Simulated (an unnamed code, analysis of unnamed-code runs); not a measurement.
# Br_S under the (011) surface of Ag2S: energy against depth

Question: does neutral Br_S prefer the (011) surface of Ag2S or the inside, and by how much? The same defect is put at one site in each of several layers from the top towards the middle of one slab. Model: a cell of 48 host atoms with 1 S taken out and 1 Br put in.

Main program and level: unnamed code; plane-wave PAW DFT, PBEsol; a slab with vacuum, neutral defects.

## Step 1: The structure

The cell holds 48 atoms: 32 Ag, 15 S and 1 Br. Cell: a = 8.722 Å, b = 10.745 Å, c = 23.000 Å, α = 90.0°, β = 90.0°, γ = 81.9°. It derives from Ag2S (space group P2_1/c), repeated 2×1×1. Vacuum lies along c. Nearest the centre at fractional (0.844, 0.276, 0.706): Br43 at 0.00 Å, Ag34 at 2.33 Å, Ag11 at 2.38 Å, Ag31 at 2.57 Å, Ag35 at 2.60 Å, Ag30 at 3.71 Å, S19 at 3.99 Å, S21 at 4.25 Å.

Structure file:

```xyz
48
Lattice="8.7223 0.0000 0.0000 1.5219 10.6368 0.0000 0.0000 0.0000 23.0000" Properties=species:S:1:pos:R:3
Ag    0.7097    7.1575   13.8067
Ag    2.1158   -0.4966   11.4269
Ag    4.4984    2.5976    8.9416
Ag    5.9330    9.0849   13.0244
Ag    0.3471    6.7885    6.8665
Ag    0.5171    1.8468   11.9029
Ag    3.4168    2.5786   13.7192
Ag    2.2331    8.9423    7.6578
Ag    2.2981    6.4443    9.0840
Ag    3.3656    0.4780   15.6210
Ag    5.4148    2.9016   15.9507
Ag    4.6106    8.4405    9.2521
Ag    3.2274    8.5079   13.7392
Ag    1.9065    4.0623   10.6097
Ag    2.4549    0.4695    8.4298
Ag    3.0003    5.3008   12.9749
S     0.2210    4.7333    8.8624
S     5.2885    8.8214   15.5608
S     3.0414    2.7417   16.1290
S     3.3143    7.7434   11.3021
S     5.3620    4.7797   13.2709
S     4.5190    0.9279    7.2614
S     2.7075    6.9418    6.5761
S     2.9370    1.7743   11.5182
Ag    5.3214    6.7217   14.5114
Ag    4.8185    0.2228   10.6661
Ag    8.8813    2.3936    8.9764
Ag    9.5316   10.1014   13.1525
Ag    4.8290    5.9923    7.8400
Ag    5.6214    0.8555   14.0392
Ag    7.2927    3.1211   13.7162
Ag    6.2819    9.2340    7.1613
Ag    7.1537    7.2053    9.0058
Ag    8.0417    0.6782   15.7025
Ag    9.8102    3.6713   14.7876
Ag    9.7372    8.3163   10.9560
Ag    7.6506    8.9487   15.2876
Ag    6.7147    4.4563    9.6435
Ag    6.6299    0.5956    8.3828
Ag    6.4811    6.3872   11.8204
S     4.3436    4.7295    9.9177
S    10.0406    8.9703   15.3692
Br    7.7789    2.9325   16.2327
S     7.3602    8.5373   11.0179
S     9.3073    5.0303   12.7625
S     8.8514    0.0284    9.1600
S     6.7007    7.0021    6.5834
S     6.8826    1.2900   11.9338
```

The cell's shortest repeat is 8.7 Å.

## Step 2: The clean slab

The slab is cut stoichiometric, symmetric and without a dipole, at the in-plane lattice of the database's bulk structure, and all its atoms relax. Miller indices refer to pymatgen's conventional standard cell, whose axes can be ordered otherwise than in the space-group symbol.

Contents of slab/input.yaml:

```yaml
crystal:
  lattice:
    - [4.361136, 0.0, 0.0]
    - [1.521925, 10.636779, 0.0]
    - [0.0, 0.0, 23.0]
  atoms:
    - { symbol: Ag, position: [0.1011395, 0.5926199, 0.6653025] }
    - { symbol: Ag, position: [0.2701242, 0.1083875, 0.4341832] }
    - { symbol: Ag, position: [0.8849521, 0.3127747, 0.3346975] }
    - { symbol: Ag, position: [0.7159673, 0.7970071, 0.5658168] }
    - { symbol: Ag, position: [0.3215261, 0.5324901, 0.3266883] }
    - { symbol: Ag, position: [0.1525413, 0.0167225, 0.5578076] }
    - { symbol: Ag, position: [0.2129888, 0.3055422, 0.5698905] }
    - { symbol: Ag, position: [0.3819735, 0.8213097, 0.3387712] }
    - { symbol: Ag, position: [0.7731028, 0.5998524, 0.4301095] }
    - { symbol: Ag, position: [0.604118, 0.0840848, 0.6612288] }
    - { symbol: Ag, position: [0.6645655, 0.3729045, 0.6733117] }
    - { symbol: Ag, position: [0.8335502, 0.8886721, 0.4421924] }
    - { symbol: Ag, position: [0.5487945, 0.8140131, 0.6997014] }
    - { symbol: Ag, position: [0.7177792, 0.3297807, 0.4685821] }
    - { symbol: Ag, position: [0.4372971, 0.0913814, 0.3002986] }
    - { symbol: Ag, position: [0.2683123, 0.5756139, 0.5314179] }
    - { symbol: S, position: [0.155938, 0.4105862, 0.412823] }
    - { symbol: S, position: [0.9869532, 0.8948187, 0.6439423] }
    - { symbol: S, position: [0.2411513, 0.2498477, 0.7089048] }
    - { symbol: S, position: [0.4101361, 0.7656153, 0.4777855] }
    - { symbol: S, position: [0.8301536, 0.4948083, 0.587177] }
    - { symbol: S, position: [0.9991383, 0.0105759, 0.3560577] }
    - { symbol: S, position: [0.7449402, 0.6555468, 0.2910952] }
    - { symbol: S, position: [0.5759555, 0.1397792, 0.5222145] }
basis:
  ecutwfc: 420
  xc_grid: 2
hamiltonian:
  xc: pbesol
  pseudopotentials: { kind: paw, paw: { folder: soft_1 }, xc_functional: pbe }
kpoints:
  mp_grid: { grid: [4, 2, 1] }
scf:
  occupations: { method: fermi_dirac, width: 0.01 }
  max_iter: 80
relax:
  f_tol: 0.01
  max_steps: 100
  random_displacement: { amplitude: 0.03, seed: 2230 }
output:
  forces: true
  eigenvalues: true
```

Command:

```sh
> dft run input.yaml --threads 32 --pin off --max-ram 84787MiB --backend cuda --events-out ev --progress --plain --runs-dir out --max-vram 78GiB
```

Numbers of over 12 decimals in the logs are rounded to 6 here.

The program printed:

```text
[... repeated set-up lines and file paths are left out, and long positions are rounded to six places ...]
[...]
Engine: dft, aarch64-unknown-linux-gnu
[...]
Pseudopotential: Ag, paw, valence charge 19, recommended cutoff 420 eV (normal), soft_1/Ag.paw
Pseudopotential: S, paw, valence charge 6, recommended cutoff 420 eV (normal), soft_1/S.paw
Functional definition: PBEsol
[...]
Crystal: 24 atoms, lattice volume = 1066.934 Å³
Basis set: ecut = 420 eV, 20875 PW (Γ), exchange–correlation on 60×144×320 points (8 copies of the dense FFT grid, shifted against one another)
Bands: 212, of which v1, the nominal top of the filled ones, is band 176 counted from 1 (175 counted from 0)
[...]
k-points: 6 of 8 (time reversal used)
[...]
relax step   1: F+E_penalty+E_count = -127429.92062873 eV  Δ(F+E_penalty+E_count) = +0.000e0 eV  max|allowed force component| = 1.060e0 eV/Å  Δτ_max = 0.0000 Å  (9 SCF iters, dr2 threshold 2.50e-6 eV, [...]
[...]
relax step   8: F+E_penalty+E_count = -127432.82731572 eV  Δ(F+E_penalty+E_count) = -1.721e-1 eV  max|allowed force component| = 1.847e-1 eV/Å  Δτ_max = 0.1951 Å  (6 SCF iters, dr2 threshold 2.68e-5 e [...]
[...]
relax step  20: F+E_penalty+E_count = -127433.60829626 eV  Δ(F+E_penalty+E_count) = -8.750e-3 eV  max|allowed force component| = 2.074e-2 eV/Å  Δτ_max = 0.0391 Å  (6 SCF iters, dr2 threshold 1.22e-6 e [...]
[...]
SCF 22 converged in 7 iterations: F = -127433.609269 eV  dr2 = 1.24e-8
[...]
--- Relaxed structure (22 steps of the walk, 22 accepted, 0 SCFs on fresh bases) ---
[...]
```

Run time: 18 s. Hardware: 1 × NVIDIA GB200 with 32 threads of Arm Neoverse V2, shared host; peak memory 1.2 GiB; 79 s of CPU time.

The steps of the relaxation:

```tsv
step	energy less that of the first step (eV)	largest force component (eV/Å)
1	0.0000	1.0597
2	-0.8414	0.8360
3	-1.4746	0.5375
4	-2.0234	0.3049
5	-2.3257	0.2515
6	-2.5502	0.2169
7	-2.7345	0.1898
8	-2.9067	0.1847
9	-3.0442	0.1631
10	-3.1727	0.1115
11	-3.2631	0.2778
12	-3.3678	0.1413
13	-3.4159	0.1458
14	-3.4391	0.0682
15	-3.4778	0.1022
16	-3.5826	0.1101
17	-3.6344	0.2866
18	-3.6620	0.1195
19	-3.6789	0.0836
20	-3.6877	0.0207
21	-3.6884	0.0076
22	-3.6886	0.0043
```

The atoms that moved most (Å, from the sites as typed, ahead of the random displacement, the mean shift of all atoms taken out):

```tsv
atom	dx	dy	dz	length
Ag3	-0.035	-1.159	1.325	1.761
Ag1	0.035	1.159	-1.325	1.761
Ag4	0.366	1.217	-0.671	1.437
Ag2	-0.366	-1.217	0.671	1.437
Ag11	1.396	-0.274	-0.066	1.424
Ag5	-1.396	0.274	0.066	1.424
Ag7	1.280	-0.070	0.599	1.415
Ag9	-1.280	0.070	-0.599	1.415
```

The relaxed structure:

```xyz
24
Lattice="4.3611 0.0000 0.0000 1.5219 10.6368 0.0000 0.0000 0.0000 23.0000" Properties=species:S:1:pos:R:3
Ag    1.3747    7.4595   13.9795
Ag    0.9733   -0.0670   10.6598
Ag    4.2966    2.1650    9.0253
Ag    4.6982    9.6916   12.3450
Ag    0.8131    5.9351    7.5821
Ag    0.4688    1.4067   13.0700
Ag    2.6704    3.1768   13.7088
Ag    2.2700    8.5538    7.3929
Ag    3.0010    6.4477    9.2960
Ag    3.4014    1.0708   15.6118
Ag    4.8582    3.6894   15.4228
Ag    5.2026    8.2179    9.9348
Ag    3.7078    9.0666   15.1204
Ag    2.4339    3.8406   10.5501
Ag    1.9635    0.5580    7.8844
Ag    3.2375    5.7840   12.4547
S     0.2806    4.4077    9.6160
S     5.9065    9.7659   14.6588
S     2.7089    3.1716   16.3255
S     3.0639    8.0523   11.2266
S     5.3908    5.2169   13.3888
S     4.1260   -0.1413    8.3460
S     2.9625    6.4529    6.6793
S     2.6075    1.5723   11.7782
```

With the common shift taken out, atoms move by up to 1.76 Å from the bulk-cut sites, and by up to 1.32 Å along the normal.

On a dense mesh the slab's energy differs by 3 meV an atom, so the sampling is kept; the layers are compared at one sampling, where most of this error should cancel, which was not tested.

## Step 3: Does the supercell reconstruct?

The clean supercell is relaxed from displaced atoms, since a reconstruction that only the larger cell allows would otherwise be counted to the defect.

Contents of pristine.relax/input.yaml:

```yaml
crystal:
  lattice:
    - [8.722272, 0.0, 0.0]
    - [1.521925, 10.636779, 0.0]
    - [0.0, 0.0, 23.0]
  atoms:
    - { symbol: Ag, position: [0.03523789, 0.70129603, 0.60780416] }
    - { symbol: Ag, position: [0.11268335, -0.00630308, 0.46346826] }
    - { symbol: Ag, position: [0.45709176, 0.20353818, 0.39240593] }
    - { symbol: Ag, position: [0.37966421, 0.91113663, 0.53673851] }
[... 38 atom lines left out ...]
    - { symbol: S, position: [0.75853988, 0.2981742, 0.70980446] }
    - { symbol: S, position: [0.71917752, 0.75702539, 0.48811351] }
    - { symbol: S, position: [1.03246984, 0.49045597, 0.58212011] }
    - { symbol: S, position: [0.97535785, -0.01328818, 0.3628686] }
    - { symbol: S, position: [0.73379473, 0.60666284, 0.29040555] }
    - { symbol: S, position: [0.77315292, 0.14781338, 0.51209422] }
basis:
  ecutwfc: 420
  xc_grid: 2
hamiltonian:
  xc: pbesol
  pseudopotentials: { kind: paw, paw: { folder: soft_1 }, xc_functional: pbe }
kpoints:
  mp_grid: { grid: [2, 2, 1] }
scf:
  occupations: { method: fermi_dirac, width: 0.01 }
  max_iter: 80
output:
  forces: true
relax:
  f_tol: 0.015
  max_steps: 80
  random_displacement: { amplitude: 0.05, seed: 2239 }
```

The program printed:

```text
[...]
Crystal: 48 atoms, lattice volume = 2133.868 Å³
Basis set: ecut = 420 eV, 41711 PW (Γ), exchange–correlation on 120×144×320 points (8 copies of the dense FFT grid, shifted against one another)
Bands: 423, of which v1, the nominal top of the filled ones, is band 352 counted from 1 (351 counted from 0)
[...]
k-points: 4
[...]
SCF 2 converged in 6 iterations: F = -254867.165590 eV  dr2 = 3.05e-6
[...]
relax step   4: F+E_penalty+E_count = -254867.23488951 eV  Δ(F+E_penalty+E_count) = -3.575e-2 eV  max|allowed force component| = 4.266e-2 eV/Å  Δτ_max = 0.1401 Å  (7 SCF iters, dr2 threshold 3.26e-6 e [...]
[...]
relax step  11: F+E_penalty+E_count = -254867.71778914 eV  Δ(F+E_penalty+E_count) = -1.403e-1 eV  max|allowed force component| = 1.946e-1 eV/Å  Δτ_max = 0.2000 Å  (6 SCF iters, dr2 threshold 9.51e-5 e [...]
[...]
relax step  39: F+E_penalty+E_count = -254869.45247324 eV  Δ(F+E_penalty+E_count) = -5.458e-3 eV  max|allowed force component| = 3.830e-2 eV/Å  Δτ_max = 0.0616 Å  (5 SCF iters, dr2 threshold 2.07e-5 e [...]
[...]
SCF 43 converged in 6 iterations: F = -254869.456795 eV  dr2 = 2.17e-7
[...]
--- Relaxed structure (44 steps of the walk, 41 accepted, 0 SCFs on fresh bases) ---
[...]
```

Elapsed: 44 s, on 1 × NVIDIA GB200 with 32 threads; peak memory 1.6 GiB.

Atoms end at most 1.57 Å from the small cell's positions: the larger cell lets the slab distort, and the defects are built on the new structure.

## Step 4: The defect, layer by layer

Each layer's defect is relaxed from random displacements. Layer 1 is shown in full.

Contents of layer1_M1.relax/input.yaml:

```yaml
crystal:
  lattice:
    - [8.722272, 0.0, 0.0]
    - [1.521925, 10.636779, 0.0]
    - [0.0, 0.0, 23.0]
  atoms:
    - { symbol: Ag, position: [-0.03604609, 0.67289881, 0.60028946] }
    - { symbol: Ag, position: [0.25072367, -0.04668721, 0.49682266] }
    - { symbol: Ag, position: [0.47312278, 0.24421015, 0.38876652] }
    - { symbol: Ag, position: [0.53118116, 0.85410503, 0.56627791] }
    - { symbol: Ag, position: [-0.07156774, 0.63821138, 0.29854153] }
    - { symbol: Ag, position: [0.02898772, 0.17362618, 0.51751732] }
    - { symbol: Ag, position: [0.3494285, 0.242419, 0.5964865] }
    - { symbol: Ag, position: [0.10933547, 0.84069665, 0.33294647] }
    - { symbol: Ag, position: [0.15775914, 0.60584762, 0.39495743] }
    - { symbol: Ag, position: [0.3780197, 0.04493454, 0.67917416] }
    - { symbol: Ag, position: [0.57320043, 0.27278997, 0.6935089] }
    - { symbol: Ag, position: [0.39014251, 0.79351945, 0.40226499] }
    - { symbol: Ag, position: [0.230458, 0.79985584, 0.5973544] }
    - { symbol: Ag, position: [0.15194318, 0.38190899, 0.46129185] }
    - { symbol: Ag, position: [0.27375281, 0.04414153, 0.36651243] }
    - { symbol: Ag, position: [0.2570273, 0.49834906, 0.56412793] }
    - { symbol: S, position: [-0.05230749, 0.44499666, 0.38532342] }
    - { symbol: S, position: [0.46161571, 0.82932741, 0.67655661] }
    - { symbol: S, position: [0.30371392, 0.25775687, 0.70126183] }
    - { symbol: S, position: [0.25295468, 0.72797925, 0.49139584] }
    - { symbol: S, position: [0.53634198, 0.44935405, 0.57699696] }
    - { symbol: S, position: [0.50288316, 0.08723355, 0.31571096] }
    - { symbol: S, position: [0.19654049, 0.65262519, 0.28591912] }
    - { symbol: S, position: [0.30761773, 0.16680426, 0.50079257] }
    - { symbol: Ag, position: [0.49983461, 0.63192817, 0.63092856] }
    - { symbol: Ag, position: [0.54877726, 0.02094269, 0.46374319] }
    - { symbol: Ag, position: [0.97896462, 0.22503121, 0.39028028] }
    - { symbol: Ag, position: [0.92708289, 0.94966911, 0.57184947] }
    - { symbol: Ag, position: [0.45533899, 0.5633611, 0.34086861] }
    - { symbol: Ag, position: [0.63045826, 0.08042578, 0.61039885] }
    - { symbol: Ag, position: [0.78490348, 0.2934226, 0.59635538] }
    - { symbol: Ag, position: [0.5687328, 0.86811926, 0.31135944] }
    - { symbol: Ag, position: [0.70196929, 0.67739863, 0.39155636] }
    - { symbol: Ag, position: [0.91084765, 0.06375739, 0.68271551] }
    - { symbol: Ag, position: [1.06450732, 0.34514838, 0.64294068] }
    - { symbol: Ag, position: [0.97993349, 0.78184156, 0.47634925] }
    - { symbol: Ag, position: [0.73033832, 0.84129689, 0.66467978] }
    - { symbol: Ag, position: [0.69672911, 0.41895544, 0.41928126] }
    - { symbol: Ag, position: [0.75034744, 0.05599142, 0.36447167] }
    - { symbol: Ag, position: [0.63827196, 0.60048031, 0.51393056] }
    - { symbol: S, position: [0.42040458, 0.44463603, 0.43120584] }
    - { symbol: S, position: [1.00400064, 0.84332696, 0.66822527] }
    - { symbol: Br, position: [0.84373968, 0.27569275, 0.70576814] }
    - { symbol: S, position: [0.70378858, 0.80261717, 0.47904088] }
    - { symbol: S, position: [0.98455472, 0.47291634, 0.55488982] }
    - { symbol: S, position: [1.01433723, 0.00267378, 0.39826221] }
    - { symbol: S, position: [0.65337015, 0.65828845, 0.28623454] }
    - { symbol: S, position: [0.76792442, 0.12128165, 0.51886086] }
basis:
  ecutwfc: 420
  xc_grid: 2
hamiltonian:
  xc: pbesol
  pseudopotentials: { kind: paw, paw: { folder: soft_1 }, xc_functional: pbe }
kpoints:
  mp_grid: { grid: [2, 2, 1] }
magnetization:
  spin_polarized: true
  initial_magnetization: 1
  spin_locking: { lock_magnetization: hard }
scf:
  occupations: { method: fermi_dirac, width: 0.01 }
  max_iter: 80
output:
  forces: true
relax:
  f_tol: 0.03
  max_steps: 90
  random_displacement: { amplitude: 0.05, seed: 2231 }
```

The program printed:

```text
[...]
Crystal: 48 atoms, lattice volume = 2133.868 Å³
Basis set: ecut = 420 eV, 41711 PW (Γ), exchange–correlation on 120×144×320 points (8 copies of the dense FFT grid, shifted against one another)
Bands: 424, of which v1, the nominal top of the filled ones, is band 353 counted from 1 (352 counted from 0)
[...]
k-points: 4
[...]
SCF 7 converged in 7 iterations: F = -256721.105564 eV  dr2 = 2.78e-6
[...]
relax step   9: F+E_penalty+E_count = -256721.17424134 eV  Δ(F+E_penalty+E_count) = -1.770e-2 eV  max|allowed force component| = 2.500e-1 eV/Å  Δτ_max = 0.1951 Å  (8 SCF iters, dr2 threshold 3.38e-6 e [...]
[...]
relax step  14: F+E_penalty+E_count = -256721.23814315 eV  Δ(F+E_penalty+E_count) = -2.677e-3 eV  max|allowed force component| = 2.352e-2 eV/Å  Δτ_max = 0.0359 Å  (8 SCF iters, accepted)
[...]
relax step  29: F+E_penalty+E_count = -256721.51121258 eV  Δ(F+E_penalty+E_count) = -2.030e-3 eV  max|allowed force component| = 4.458e-2 eV/Å  Δτ_max = 0.0381 Å  (13 SCF iters, accepted)
[...]
SCF converged after 5 iterations
[...]
--- Relaxed structure (31 steps of the walk, 30 accepted, 0 SCFs on fresh bases) ---
[...]
```

The job ended after 74 s (1 × NVIDIA GB200 with 32 threads; peak memory 1.9 GiB; 6.5 min of CPU time).

[end of part 1 of 2]

[Logs are printed without paths, hosts, clocks, repeated set-up lines and the standing remarks that a program may print on its own settings, such as how far it seeks lower states.]

[Hosts, paths, dates, database ids (printed as entryN), source tags and the programs' standing remarks are cut or masked in the printed files.]

[Maps of the electrostatic potential energy from the unnamed code leave out the sawtooth potential of an applied field or a dipole correction, so their vacuum need not be flat.]
